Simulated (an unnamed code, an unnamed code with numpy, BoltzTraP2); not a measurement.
# CdGeS2 (invented, alpha-NaFeO2 type): deformation potentials from strained cells, part 2 of 2

Wanted: volume and shear deformation potentials of CdGeS2 (invented, alpha-NaFeO2 type), with elastic constants from the same runs. The cell was relaxed beforehand at this level; its volume lies 6.9 % over that of the starting entry.

unnamed code; DFT PBE, scalar-relativistic, plane waves, PAW.

So far. Step 5 (Strained cell: uniform, -0.5 %): The pressure is 1.06 GPa.

## (9) Strained cell: along z, -0.5 %

The opposite sign, so that central differences cancel the even orders.

The cell differs from the one that the last finished run ended in (a 6.676 → 6.617 Å, b 6.676 → 6.617 Å, c 6.676 → 6.617 Å, α 33.9 → 34.3°, β 33.9 → 34.3°, γ 33.9 → 34.3°).

Contents of input.yaml:

```yaml
crystal:
  lattice:
    - [1.9489488479, 1.1252259735, 6.2227447325]
    - [-1.9489488479, 1.1252259735, 6.2227447325]
    - [0.0, -2.2504524523, 6.2227446421]
  atoms:
    - { symbol: Cd, position: [1.0, 0.0, 0.0] }
    - { symbol: Ge, position: [0.5, 0.5, 0.5] }
    - { symbol: S, position: [0.2492881102, 0.2492881102, 0.2492881102] }
    - { symbol: S, position: [0.7507118898, 0.7507118898, 0.7507118898] }
kpoints:
  mp_grid: { grid: [9, 9, 9] }
hamiltonian:
  xc: pbe
scf:
  occupations: { method: gaussian, width: 0.01 }
  n_extra_bands: 7
output:
  forces: true
  stress: true
  eigenvalues: true
  eigenstates:
    kpoints:
      - [0.0, 0.0, 0.5]
      - [0.0, 0.5, 0.0]
      - [0.5, 0.0, 0.0]
      - [-0.255949658, 0.5, 0.255949658]
      - [-0.255949658, 0.255949658, 0.5]
      - [0.5, -0.255949658, 0.255949658]
      - [0.00191196, -0.188831093, -0.188831093]
      - [-0.188831093, 0.00191196, -0.188831093]
      - [-0.188831093, -0.188831093, 0.00191196]
      - [0.0, -0.205034927, 0.205034927]
      - [-0.205034927, 0.0, 0.205034927]
      - [-0.205034927, 0.205034927, 0.0]
  write_potential: true
  volumetric_format: npy
relax:
  adjacent_minimum: "off"
  f_tol: 0.002
  max_steps: 30
```

On the command line:

```
dft run input.yaml --threads 2 --pin off --max-ram 5120MiB --backend cpu --events-out ev --progress --plain --runs-dir out
```

Numbers of over 12 decimals in the logs are rounded to 6 here.

The log of the run:

```text
[...]
Crystal: 4 atoms, lattice volume = 81.879 Å³
Basis set: ecut = 420 eV, 1629 PW (Γ), FFT grids on a1−a2, a2, −a2+a3, exchange–correlation on 54×90×54 points (8 copies of the dense FFT grid, shifted against one another)
Bands: 30, of which v1, the nominal top of the filled ones, is band 23 counted from 1 (22 counted from 0)
Symmetry: 12 space group operations
[...]
--- Relaxed structure (3 steps of the walk, 3 accepted, 0 SCFs on fresh bases) ---
  F+E_penalty+E_count = -14354.98235274 eV   max|allowed force component| = 4.555e-6 eV/Å
  atoms:
    - { symbol: Cd, position: [1.0, 0.0, -5.551115123125783e-17] }
    - { symbol: Ge, position: [0.500000, 0.500000, 0.500000] }
    - { symbol: S, position: [0.249249, 0.249249, 0.249249] }
    - { symbol: S, position: [0.750751, 0.750751, 0.750751] }
[key lines of the parts left out:]
SCF converged after 6 iterations
Free energy (F): -14354.982353 eV
Fermi energy:    9.474632 eV
P = ⅓ Tr σ = 0.3269 GPa (3.269 kbar)
```

Elapsed: 5.1 s, on 2 threads of AMD EPYC 9R45, shared host; peak memory 0.55 GiB; 9.8 s of CPU time.

From the run's Fermi level; bands 1 to 23 are filled. Levels at the listed points:

```tsv
k1	k2	k3	band 21 (eV)	band 22 (eV)	band 23 (eV)	band 24 (eV)	band 25 (eV)	band 26 (eV)
0	0	0.5	-3.117	-2.823	-1.796	0.2278	3.732	3.771
0	0.5	0	-3.117	-2.823	-1.796	0.2278	3.732	3.771
0.5	0	0	-3.117	-2.823	-1.796	0.2278	3.732	3.771
-0.2559	0.5	0.2559	-2.845	-2.751	-1.594	0.2245	3.547	3.731
-0.2559	0.2559	0.5	-2.845	-2.751	-1.594	0.2245	3.547	3.731
0.5	-0.2559	0.2559	-2.845	-2.751	-1.594	0.2245	3.547	3.731
0.0019	-0.1888	-0.1888	-2.088	-1.928	-0.9738	0.5718	2.767	3.013
-0.1888	0.0019	-0.1888	-2.088	-1.928	-0.9738	0.5718	2.767	3.013
-0.1888	-0.1888	0.0019	-2.088	-1.928	-0.9738	0.5718	2.767	3.013
0	-0.205	0.205	-3.519	-1.536	-0.3021	2.243	2.606	2.972
-0.205	0	0.205	-3.519	-1.536	-0.3021	2.243	2.606	2.972
-0.205	0.205	0	-3.519	-1.536	-0.3021	2.243	2.606	2.972
```

## (10) Deformation potentials

Levels of different cells share no zero. Differences between bands need none; single edges are taken against a deep semicore band.

This step: DFT PBE, scalar-relativistic, plane waves, PAW (unnamed code with numpy post-processing).

Numbers from this step:

```
modulus for uniform scaling (Voigt)     : 68.2 GPa
conduction volume potential             : -1.021 eV, from the deepest semicore band
valence volume potential                : -3.368 eV, from the deepest semicore band
longitudinal constants                  : 117.5, 117.5, 99.2 GPa, along x, y and z of the run's Cartesian frame, ions relaxed
effective acoustic potentials           : 2.09, 3.71 eV, electrons and holes, as the scattering model takes them: the volume part, with a shear part where a uniaxial potential or b and d were obtained; below cubic symmetry the r.m.s. over the strain directions that were run, each counted once
bulk modulus                            : 67.8 GPa
volume deformation potential of the gap : 2.348 eV, dE_gap/dlnV
pressure coefficient of the gap         : -31.3 meV/GPa
```

Central differences at +-0.005; hydro per unit volume strain; mean over a degenerate set; potential at the nuclei: smooth potential under a Gaussian of 0.2 Å, mean over atoms; neither reference gives absolute potentials. Deformation, by row:

```tsv
strain	band	point	kx (Å⁻¹)	ky (Å⁻¹)	kz (Å⁻¹)	dE/d(strain), from the electrostatic potential at the nuclei (eV)	the same from the deepest semicore band (eV)	lowest branch less the mean (eV)	highest branch less the mean (eV)
hydro	conduction	L	0	0.931	-0.167	-	-1.28	-	-
hydro	conduction	(0.26,0.5,0.74)	0.393	0.681	-0.502	-	-1.021	-	-
hydro	conduction	(0,0.19,0.19)	0.307	0.178	-0.126	-	-2.702	-	-
hydro	valence	Γ-S_0 0.60	0.331	-0.572	0	-	-3.368	-	-
xx	conduction	L	0	0.931	-0.167	-	-5.717	-	-
xx	conduction	L	0.806	-0.465	-0.167	-	0.774	-	-
xx	conduction	(0.26,0.5,0.74)	0.393	0.681	-0.502	-	-0.816	-	-
xx	conduction	(0.26,0.5,0.74)	0.787	0	-0.502	-	1.204	-	-
xx	conduction	(0,0.19,0.19)	0.307	0.178	-0.126	-	-2.682	-	-
xx	conduction	(0,0.19,0.19)	0	-0.355	-0.126	-	-5.463	-	-
xx	valence	Γ-S_0 0.60	0.331	-0.572	0	-	-5.402	-	-
xx	valence	Γ-S_0 0.60	-0.661	0	0	-	-0.07	-	-
zz	conduction	L	0	0.931	-0.167	-	-1.055	-	-
zz	conduction	(0.26,0.5,0.74)	0.393	0.681	-0.502	-	-2.788	-	-
zz	conduction	(0,0.19,0.19)	0.307	0.178	-0.126	-	-0.895	-	-
zz	valence	Γ-S_0 0.60	0.331	-0.572	0	-	-2.839	-	-
```

One per cent more volume, by uniform scaling, moves the gap of 0.53 eV by +23 meV.

## (11) Results

```yaml
modulus_for_uniform_scaling_voigt: 68.2 GPa
conduction_volume_potential: -1.021 eV, from the deepest semicore band
valence_volume_potential: -3.368 eV, from the deepest semicore band
longitudinal_constants: 117.5, 117.5, 99.2 GPa, along x, y and z of the run's Cartesian frame, ions relaxed
effective_acoustic_potentials: 2.09, 3.71 eV, electrons and holes, as the scattering model takes them: the volume part, with a shear part where a uniaxial potential or b and d were obtained; below cubic symmetry the r.m.s. over the strain directions that were run, each counted once
bulk_modulus: 67.8 GPa
volume_deformation_potential_of_the_gap: 2.348 eV, dE_gap/dlnV
pressure_coefficient_of_the_gap: -31.3 meV/GPa
```

In words: The gap changes by 2.35 eV per unit of uniform volume strain, and by -31 meV per GPa of hydrostatic pressure. Uniform shrinking of the cell narrows the gap. Pressure strains the axes unevenly, so the pressure coefficient follows from the strain along each axis and is not the volume potential over the bulk modulus. Differences between bands need no reference. Shifts of a single edge depend on the reference, and the one used here is not absolute. Spin–orbit coupling is left out, which can shift and split bands of the heavier elements. The structure was built on a prototype and is not known to exist; its stability against other structures was not tested. A zone-centre mode is imaginary: this structure is unstable and would distort. Below cubic symmetry pressure strains the axes unequally, so the pressure coefficient is built from the potentials along the axes and differs from −a/B.

[Launcher and loader lines and one remark on files are left out of these logs.]

[Logs are printed without paths, hosts, clocks, repeated set-up lines and the standing remarks that a program may print on its own settings, such as how far it seeks lower states.]

[Hosts, paths, dates, database ids (printed as entryN), source tags and the programs' standing remarks are cut or masked in the printed files.]
